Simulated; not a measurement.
# (GaAs)3(InP)1 [001] superlattice, started as zinc blende: phonon inputs changed

Aim: a phonon run on (GaAs)3(InP)1 [001] superlattice, started as zinc blende at the usual settings, then tests of other inputs against it.

Main program and level: unnamed code; DFT PBEsol, scalar-relativistic, plane waves, PAW.

The structure was built from a prototype and need not be the compound's stable phase.

In doubt: the program warns that the response may not be converged on this k-mesh, which bears on the force constants and all frequencies.

## 1. Set-up

The structure is orthorhombic, space group Pmm2 (No. 25). Conventional cell: a = 4.026 Å, b = 4.039 Å, c = 11.461 Å, α = 90.00°, β = 90.00°, γ = 90.00°. Nearest to As lie 4 Ga at 2.45 to 2.46 Å. Nearest to As lie 4 Ga at 2.46 Å. Nearest to As lie 2 Ga at 2.45 Å and 2 In at 2.59 Å. Ga has 2 P at 2.39 Å and 2 As at 2.46 Å nearest. Ga has 4 As at 2.45 to 2.46 Å nearest. Nearest to Ga lie 4 As at 2.45 to 2.46 Å. Farther neighbours are not listed.

## 2. Zone-centre response

The cell comes from relaxations at this level that are not shown. The zone centre is the only wavevector solved here; it holds the modes that light can see, as far as symmetry allows. The response to a homogeneous field gives the Born charges and the dielectric tensor.

input.yaml

```yaml
crystal:
  lattice:
    - [2.8556904395, 2.8556904395, 0.0]
    - [-2.8471102826, 2.8471102826, 0.0]
    - [0.0, 0.0, 11.4609364158]
  atoms:
    - { symbol: As, position: [0.5, 0.0, 0.1252006823] }
    - { symbol: As, position: [1.0, 0.5, 0.3701312283] }
    - { symbol: As, position: [0.5, 0.0, 0.6140840824] }
    - { symbol: Ga, position: [0.0, 0.0, 0.0029083117] }
    - { symbol: Ga, position: [0.5, 0.5, 0.2477591259] }
    - { symbol: Ga, position: [0.0, 0.0, 0.4930633333] }
    - { symbol: In, position: [0.5, 0.5, 0.7567991024] }
    - { symbol: P, position: [1.0, 0.5, 0.8900541338] }
kpoints:
  mp_grid: { grid: [8, 8, 4] }
hamiltonian:
  xc: pbesol
scf:
  occupations: { method: fixed }
output:
  eigenvalues: true
phonons:
  method: dfpt
  dielectric: true
  rigid_motions: translations
```

Launch:

```console
$ dft run input.yaml --threads 4 --pin off --max-ram 14336MiB --backend cpu --events-out ev --progress --plain --runs-dir out
```

Numbers of over 12 decimals in the logs are rounded to 6 here.

Log:

```text
Engine: dft, aarch64-unknown-linux-gnu
Pseudopotentials: kind: paw
Pseudopotential: As, paw, valence charge 15, recommended cutoff 420 eV (normal), As.paw
Pseudopotential: Ga, paw, valence charge 13, recommended cutoff 420 eV (normal), Ga.paw
Pseudopotential: In, paw, valence charge 13, recommended cutoff 420 eV (normal), In.paw
Pseudopotential: P, paw, valence charge 5, recommended cutoff 420 eV (normal), P.paw
Functional definition: PBEsol
  exchange = pbesol_x
  correlation = pbesol_c
Crystal: 8 atoms, lattice volume = 186.365 Å³
Basis set: ecut = 420 eV, 3647 PW (Γ), exchange–correlation on 54×54×160 points (8 copies of the dense FFT grid, shifted against one another)
Bands: 62, of which v1, the nominal top of the filled ones, is band 51 counted from 1 (50 counted from 0)
Symmetry: 4 space group operations
k-points: 132 of 256 (irreducible under 1 space group operation, time reversal used)
Non-local potential: As, projectors of the file, l = 0: 2, l = 1: 2, l = 2: 3, l = 3: 1
Non-local potential: Ga, projectors of the file, l = 0: 2, l = 1: 2, l = 2: 3, l = 3: 1
Non-local potential: In, projectors of the file, l = 0: 2, l = 1: 2, l = 2: 2, l = 3: 2
Non-local potential: P, projectors of the file, l = 0: 2, l = 1: 2, l = 2: 2
PAW form: soft (Blöchl's): semilocal exchange-correlation on the pseudo side does not see the compensation charge
PAW frozen core: As, regenerated for the run's functional, and the local potential with it (the file was generated under x = pbe(κ = 0.804, μ = 0.219515), c = pbe(β = 0.066725))
PAW frozen core: Ga, regenerated for the run's functional, and the local potential with it (the file was generated under x = pbe(κ = 0.804, μ = 0.219515), c = pbe(β = 0.066725))
PAW frozen core: In, regenerated for the run's functional, and the local potential with it (the file was generated under x = pbe(κ = 0.804, μ = 0.219515), c = pbe(β = 0.066725))
PAW frozen core: P, regenerated for the run's functional, and the local potential with it (the file was generated under x = pbe(κ = 0.804, μ = 0.219515), c = pbe(β = 0.066725))
PAW one-centre angular grid: As, 590 points (default); XC on 64 Gauss nodes
PAW one-centre angular grid: Ga, 590 points (default); XC on 64 Gauss nodes
PAW one-centre angular grid: In, 590 points (default); XC on 64 Gauss nodes
PAW one-centre angular grid: P, 110 points (default); XC on 64 Gauss nodes
Initial density: superposition of atomic densities (neutral atoms: chi_scale 0, normalization atom), corrected by the library's trained network
Initial wavefunctions: pseudopotential atomic-orbital guess
Functional: x = pbesol(κ = 0.804, μ = 0.123457), c = pbesol(β = 0.046)
SCF iter   1: F=—  HF=-31936.420703 eV  |F-HF|=—  |Δ(HF+E_count)|=         —  Δρ=3.92e-3  dr2=4.77e-2  ethr=1.77e-3  ⟨swp⟩=5.2  Hψ=26677  notcnv=0  defer=1063
preconditioner: auto → Resta (q_TF=auto, 2.468 Å⁻¹)  ε∞=3.6  [insulator: Δε(μ)=0.295 eV  Ē_g=14.194 eV  n_scr=56 (ndim 8)  ℏωp=23.1 eV  f_vac=0.068  ε∞_Penn≈3.6]
SCF iter   2: F=—  HF=-31936.401679 eV  |F-HF|=—  |Δ(HF+E_count)|=   1.90e-2  Δρ=1.89e-3  dr2=1.02e-2  ethr=4.67e-5  ⟨swp⟩=2.6  Hψ=11695  notcnv=0  defer=1188
SCF iter   3: F=—  HF=-31936.399880 eV  |F-HF|=—  |Δ(HF+E_count)|=   1.80e-3  Δρ=5.83e-4  dr2=1.19e-3  ethr=9.97e-6  ⟨swp⟩=2.8  Hψ=10705  notcnv=0  defer=1186
SCF iter   4: F=—  HF=-31936.399886 eV  |F-HF|=—  |Δ(HF+E_count)|=   6.00e-6  Δρ=2.67e-4  dr2=2.32e-4  ethr=1.17e-6  ⟨swp⟩=2.0  Hψ=13271  notcnv=0  defer=1161
SCF iter   5: F=—  HF=-31936.399934 eV  |F-HF|=—  |Δ(HF+E_count)|=   4.80e-5  Δρ=1.30e-4  dr2=3.05e-5  ethr=2.28e-7  ⟨swp⟩=2.0  Hψ=12252  notcnv=0  defer=1087
SCF iter   6: F=—  HF=-31936.399954 eV  |F-HF|=—  |Δ(HF+E_count)|=   2.03e-5  Δρ=3.60e-5  dr2=2.49e-6  ethr=2.99e-8  ⟨swp⟩=2.0  Hψ=12238  notcnv=0  defer=1061
SCF iter   7: F=—  HF=-31936.399957 eV  |F-HF|=—  |Δ(HF+E_count)|=   3.09e-6  Δρ=1.21e-5  dr2=4.58e-7  ethr=2.44e-9  ⟨swp⟩=2.3  Hψ=12540  notcnv=0  defer=1058
SCF iter   8: F=—  HF=-31936.399957 eV  |F-HF|=—  |Δ(HF+E_count)|=   1.63e-7  Δρ=4.03e-6  dr2=3.85e-8  ethr=4.49e-10  ⟨swp⟩=2.4  Hψ=13950  notcnv=0  defer=1058
SCF iter   9: F=—  HF=-31936.399957 eV  |F-HF|=—  |Δ(HF+E_count)|=   4.17e-8  Δρ=1.49e-6  dr2=4.28e-9  ethr=3.78e-11  ⟨swp⟩=2.8  Hψ=13304  notcnv=0  defer=1056
SCF iter  10: F=—  HF=-31936.399957 eV  |F-HF|=—  |Δ(HF+E_count)|=   2.36e-9  Δρ=5.22e-7  dr2=5.73e-10  ethr=4.20e-12  ⟨swp⟩=2.1  Hψ=12928  notcnv=0  defer=1055
SCF iter  11: F=—  HF=-31936.399957 eV  |F-HF|=—  |Δ(HF+E_count)|=  5.68e-10  Δρ=2.09e-7  dr2=1.20e-10  ethr=1.00e-12  ⟨swp⟩=15.7  Hψ=58827  notcnv=0
SCF iter  12: F=-31936.399957 eV  HF=-31936.399957 eV  |F-HF|=1.82e-11  |Δ(HF+E_count)|=  5.46e-11  Δρ=7.97e-8  dr2=2.06e-11  ethr=1.00e-12  ⟨swp⟩=6.0  Hψ=36898  notcnv=0
SCF 1 converged in 12 iterations: F = -31936.399957 eV  dr2 = 2.06e-11
  greatest PAW one-centre occupation: 0.999 electrons in one spin orbital (limit 2), on the As atom at site 2 (counted from 0), in its partial waves of l = 2
DFPT response loops at Γ: preconditioner auto → Resta (q_TF=auto, 2.468 Å⁻¹)  ε∞=14.0 (no band partly filled); β = 1.00, the filter's whole step (`scf.mixing.beta` (0.50) is not read by the response loops at its default; to damp them type it under 1.00, their step now; it binds the ground state too); Broyden in place of MSR1
── the response to a field inside a basis, on 20×20×8 k-points: an SCF that follows is theirs, and a resumed run solves both again ──
Bands: 52, of which v1, the nominal top of the filled ones, is band 51 counted from 1 (50 counted from 0)
k-points: 400
Initial density: handed on by an earlier stage of this run
Initial wavefunctions: pseudopotential atomic-orbital guess (no wavefunctions were taken with the density)
Eigensolver: Dense (400 Hₖ)
SCF iter   1: F=—  HF=-31936.134321 eV  |F-HF|=—  |Δ(HF+E_count)|=         —  Δρ=4.78e-4  dr2=2.45e-4  ethr=1.00e-1
preconditioner: auto → Resta (q_TF=auto, 2.468 Å⁻¹)  ε∞=4.5  [insulator: Δε(μ)=0.341 eV  Ē_g=12.281 eV  n_scr=56 (ndim 8)  ℏωp=23.1 eV  f_vac=0.052  ε∞_Penn≈4.5]
SCF iter   2: F=—  HF=-31936.134346 eV  |F-HF|=—  |Δ(HF+E_count)|=   2.48e-5  Δρ=2.49e-4  dr2=6.68e-5  ethr=2.40e-7
SCF iter   3: F=—  HF=-31936.134377 eV  |F-HF|=—  |Δ(HF+E_count)|=   3.09e-5  Δρ=9.90e-5  dr2=1.41e-5  ethr=6.55e-8
SCF iter   4: F=—  HF=-31936.134379 eV  |F-HF|=—  |Δ(HF+E_count)|=   1.93e-6  Δρ=2.32e-5  dr2=1.53e-6  ethr=1.38e-8
SCF iter   5: F=—  HF=-31936.134380 eV  |F-HF|=—  |Δ(HF+E_count)|=   8.73e-7  Δρ=9.63e-6  dr2=2.62e-7  ethr=1.50e-9
SCF iter   6: F=-31936.134380 eV  HF=-31936.134380 eV  |F-HF|=5.34e-9  |Δ(HF+E_count)|=   1.96e-7  Δρ=2.27e-6  dr2=1.44e-8  ethr=2.57e-10
SCF 1 converged in 6 iterations: F = -31936.134380 eV  dr2 = 1.44e-8
DFPT response loops at Γ: preconditioner auto → Resta (q_TF=auto, 2.468 Å⁻¹)  ε∞=13.2 (no band partly filled); β = 1.00, the filter's whole step (`scf.mixing.beta` (0.50) is not read by the response loops at its default; to damp them type it under 1.00, their step now; it binds the ground state too); Broyden in place of MSR1
WARN: field response: inside a basis, on 20×20×8 points, no mesh in reach settles it: take ε∞, Z* and everything formed from them with what they may err, as stated (eps_inf_uncertainty, zstar_uncertainty_e), and compare with field_mesh: kpoints on a denser kpoints.mp_grid
WARN: field response: ε∞ stands inside a basis, on 20×20×8 points; the force constants stand on the 8×8×4 k-mesh, whose period is 7.26 times the interband length at k = (0.0000, 0.0000, 0.0000), direct gap 0.305 eV, under 14: take them and everything formed from them as unconverged, and compare with a denser kpoints.mp_grid
SCF converged after 12 iterations
Free energy (F): -31936.399957 eV
Harris-Foulkes:  -31936.399957 eV  (|F-HF|=1.82e-11)
Internal energy: -31936.399957 eV  (E = F + TS)
E sigma→0 (E₀):  -31936.399957 eV
Fermi energy:    7.810517 eV
--- Per-component energies (eV) ---
  E_band       = -1013.409072
  E_kinetic    = 971.475733
  E_local      = -14188.814938  (includes V_loc(G=0)·N_el)
  E_nonlocal   = -324.072158
  E_hartree    = 6977.033340
  E_xc         = -715.728741
  E_vxc        = -572.310882  (∫ρ·V_xc dr)
  E_paw        = -15867.347765  (= ΣΔE_a)
  E_vpaw       = -853.753246  (= ΣTr[D̂ρ^β])
  E_aug_tail   = -0.000293  (compensation charges beyond the density's cutoff)
  E_ewald      = -8794.715354
  E_core_change = 5.770218  (= ΣΔE_core)
  E_smearing   = -0.000000  (= −TS)
  E_closure    = 0.000000  (closes the sum)
  Σ components = -31936.399957   (vs F -31936.399957, Δ=0.00e0)
--- Band table (eV; the first three rows and the last of 132) ---
  k-point 0: bands = [... 47 lower, 6.3692, 7.6341, 7.7128, 7.8105, 8.1151, 9.0936, 9.3300, 9.6827, ... 7 higher]
  k-point 1: bands = [... 47 lower, 6.6300, 6.7988, 7.5329, 7.6477, 8.8749, 9.0912, 9.3042, 9.7153, ... 7 higher]
  k-point 2: bands = [... 47 lower, 6.9206, 6.9842, 7.1923, 7.4054, 9.0647, 9.1807, 9.5543, 9.9183, ... 7 higher]
  k-point 131: bands = [... 47 lower, 4.7444, 4.7628, 4.7788, 4.8267, 9.9599, 10.1720, 10.2543, 10.3341, ... 7 higher]
--- Phonons (Γ-DFPT): 16 representative perturbations + reference, on 132 of 256 k-points (Σ response iterations 60) ---
  k mesh reduced under 1 symmetry operation, with k and −k counted as one. Each operation leaves every solved perturbation unchanged. A smaller set is not considered because the run solves the response to a homogeneous field
  ASR residual: 6.927e-5 → 0.000e0 eV/Å²; symmetrization residual: 2.136e-5 eV/Å²
  ASR residual per site (eV/Å²): 1.22e-5 8.20e-6 5.63e-5 2.62e-5 3.26e-5 6.93e-5 4.84e-5 1.63e-5
  Γ frequencies (cm⁻¹): 0.00 0.00 0.00 54.19 58.04 66.67 67.10 72.26 78.21 119.88 132.66 213.34 219.33 226.96 245.37 245.69 247.13 254.94 255.14 260.90 264.20 313.29 322.74 334.60
  ε∞ (high-frequency dielectric tensor):
       14.039959    -0.168988     0.000000
       -0.168988    14.039959     0.000000
        0.000000     0.000000    13.743296
  ε⁰ (static dielectric tensor: ions relaxed, cell fixed):
       16.421820    -0.257922    -0.000000
       -0.257922    16.421820    -0.000000
       -0.000000    -0.000000    15.913611
  ε⁰ − ε∞ (ionic part):
        2.381862    -0.088934    -0.000000
       -0.088934     2.381862    -0.000000
       -0.000000    -0.000000     2.170315
  softest optical mode at Γ: 54.19 cm⁻¹; the repairs (sum rule, projections) moved no ω² at Γ by more than (2.18 cm⁻¹)²
  Born effective charges Z* (e; rows j = field, columns β = displacement):
    site 0:
        -2.11535   -0.08042    0.00000
        -0.08042   -2.11535    0.00000
        -0.00000   -0.00000   -2.03048
    site 1:
        -2.16148    0.02589    0.00000
         0.02589   -2.16148    0.00000
        -0.00000    0.00000   -1.97844
    site 2:
        -2.14507   -0.17460   -0.00000
        -0.17460   -2.14507    0.00000
        -0.00000   -0.00000   -2.33747
    site 3:
         2.35366   -0.01277    0.00000
        -0.01277    2.35366    0.00000
         0.00000    0.00000    2.08377
    site 4:
         2.12807    0.04388    0.00000
         0.04388    2.12807    0.00000
         0.00000   -0.00000    2.01736
    site 5:
         2.21098    0.05740    0.00000
         0.05740    2.21098    0.00000
         0.00000   -0.00000    2.01850
    site 6:
         2.31163   -0.06647    0.00000
        -0.06647    2.31163   -0.00000
         0.00000   -0.00000    2.73544
    site 7:
        -2.58244    0.20709   -0.00000
         0.20709   -2.58244    0.00000
        -0.00000    0.00000   -2.50868
  Z* charge neutrality: 7.367e-2 e pre-enforcement
  solved inside a basis spanned on kpoints, on 20×20×8 k-points transformed towards the longest dipole, which do not settle them: ε∞ is read to err by 2.0e-1, Z* by 1.0e-1 e (field_mesh: kpoints solves on kpoints); Z* is corrected for what the basis lacks
  optical modes at Γ without the LO–TO term, one row a degenerate level:
      ω (cm⁻¹)  modes    IR ((D/Å)²/amu)
         54.19      1             0.0269
         58.04      1             0.0111
         66.67      1             0.0041
         67.10      1             0.0009
         72.26      1             0.0001
         78.21      1             0.0165
        119.88      1             0.0324
        132.66      1             0.0242
        213.34      1             0.5857
        219.33      1             1.4274
        226.96      1             0.4372
        245.37      1             0.0359
        245.69      1             0.2107
        247.13      1             0.0873
        254.94      1             6.1190
        255.14      1             8.7050
        260.90      1             6.4322
        264.20      1             1.4678
        313.29      1             5.9981
        322.74      1             7.8968
        334.60      1             5.5007
  optical modes at Γ + LO–TO along q̂ = [1.0000, 0.0000, 0.0000]:
      ω (cm⁻¹)  modes    IR ((D/Å)²/amu)
         54.27      1             0.0231
         58.08      1             0.0095
         66.68      1             0.0036
         67.10      1             0.0008
         72.26      1             0.0001
         78.25      1             0.0143
        119.88      1             0.0324
        132.66      1             0.0242
        213.34      1             0.5857
        220.23      1             1.0812
        226.96      1             0.4372
        245.38      1             0.0233
        245.77      1             0.1440
        247.15      1             0.0381
        255.03      1             7.1673
        260.90      1             6.4322
        264.20      1             1.4678
        265.22      1             5.6514
        315.81      1             6.7038
        330.55      1             9.6793
        334.60      1             5.5007
  optical modes at Γ + LO–TO along q̂ = [0.0000, 1.0000, 0.0000]:
      ω (cm⁻¹)  modes    IR ((D/Å)²/amu)
         54.27      1             0.0231
         58.08      1             0.0095
         66.68      1             0.0036
         67.10      1             0.0008
         72.26      1             0.0001
         78.25      1             0.0143
        119.88      1             0.0324
        132.66      1             0.0242
        213.34      1             0.5857
        220.23      1             1.0812
        226.96      1             0.4372
        245.38      1             0.0233
        245.77      1             0.1440
        247.15      1             0.0381
        255.03      1             7.1673
        260.90      1             6.4322
        264.20      1             1.4678
        265.22      1             5.6514
        315.81      1             6.7038
        330.55      1             9.6793
        334.60      1             5.5007
  optical modes at Γ + LO–TO along q̂ = [0.0000, 0.0000, 1.0000]:
      ω (cm⁻¹)  modes    IR ((D/Å)²/amu)
         54.19      1             0.0269
         58.04      1             0.0111
         66.67      1             0.0041
         67.10      1             0.0009
         72.26      1             0.0001
         78.21      1             0.0165
        119.97      1             0.0225
        132.72      1             0.0168
        214.14      1             0.2870
        219.33      1             1.4274
        227.53      1             0.2237
        245.37      1             0.0359
        245.69      1             0.2107
        247.13      1             0.0873
        254.94      1             6.1190
        255.14      1             8.7050
        263.42      1             0.1158
        272.99      1             6.3872
        313.29      1             5.9981
        322.74      1             7.8968
        342.53      1             7.4272
```

Run time: 41 min. Hardware: 4 threads of Arm Neoverse N1, shared host; peak memory 7.3 GiB.

The column dr2 measures how far the density is from self-consistency, as an energy; F and HF (Harris–Foulkes) agree once it is small.

This step gave:

| Property | Result |
| --- | --- |
| gap on the k-mesh | 0.3046 eV |
| volume per atom | 23.30 Å³ |
| sum-rule residual before enforcement | 6.93e-5 eV/Å² |
| miss of the charge sum rule | 0.07367 e |
| estimated error of the dielectric tensor | 0.2029 |
| estimated error of the Born charges | 0.1049 e |
| point group | mm2 |
| highest optical mode at the zone centre (no LO-TO term) | 334.6 cm⁻¹ |
| lowest optical zone-centre mode | 54.19 cm⁻¹ |
| mean high-frequency dielectric constant | 13.94 |
| largest Born charge (third of the trace) | -2.558 e |
| mean static dielectric constant | 16.25 |
| top of the zone-centre spectrum with the field | 342.5 cm⁻¹ |

(Continued in part 2 of 2.)

[Logs are printed without paths, hosts, clocks, repeated set-up lines and the standing remarks that a program may print on its own settings, such as how far it seeks lower states.]

[Hosts, paths, dates, database ids (printed as entryN), source tags and the programs' standing remarks are cut or masked in the printed files.]
